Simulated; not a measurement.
In doubt: masses and optical values from hybrid runs of this build are listed as unsure, which bears on the screening that GW takes from such a start.

Rows from a G0W0 calculation on PtSSe/PtSSe (1T bilayer) (G0W0 on HSE06, plane waves, PAW; PAW set soft_1; 6×6×1 mesh, 292 empty bands, screening to 45 eV, PAW set soft_1 files), in eV. Spin-orbit coupling is left out.

| row | k | band | start | Σx | Σc at the solution | Vxc |
| --- | --- | --- | --- | --- | --- | --- |
| A | (0.000, 0.167, 0.000) | v1 | -5.406 | -19.471 | 1.668 | -18.230 |
| B | (0.333, 0.333, 0.000) | v1 | -7.046 | -23.930 | 3.110 | -21.387 |
| C | (0.000, 0.167, 0.000) | c1 | -3.600 | -16.042 | -2.477 | -19.241 |
| D | (0.333, 0.333, 0.000) | c2 | -3.635 | -15.809 | -2.767 | -19.288 |
| E | (0.000, 0.167, 0.000) | c2 | -3.277 | -16.019 | -2.559 | -19.319 |
| F | (0.333, 0.333, 0.000) | c1 | -3.970 | -16.226 | -2.706 | -19.650 |

**Question.** Give the quasiparticle energies and the shift of each level.

The quasiparticle equation reads E = start + Σx + Σc(E) − Vxc.

| row | E (eV) | shift (eV) |
| --- | --- | --- |
| A | -4.980 | +0.426 |
| B | -6.478 | +0.567 |
| C | -2.879 | +0.721 |
| D | -2.924 | +0.711 |
| E | -2.536 | +0.741 |
| F | -3.252 | +0.718 |

The gap over the computed points goes from 1.44 eV to 1.73 eV.

Limits: not at the basis limit; coarse mesh for a sheet; no spin polarisation; d states lean on the start; no spin-orbit coupling.

The run (G0W0, HSE06, PtSeS, 6 atoms, k-mesh 6×6×1, cutoff 420 eV, 292 empty bands, screening cutoff 45 eV, contour deformation) took 6.7 min on 8 threads of Arm Neoverse V1, shared host.

[Runs of the session that timed out or met a known fault of the program may be left out.]

[Cells called generated may have been cut or substituted from an entry of the Crystallography Open Database or the Materials Project.]

[Hosts, paths, dates, database ids (printed as entryN), source tags and the programs' standing remarks are cut or masked in the printed files.]
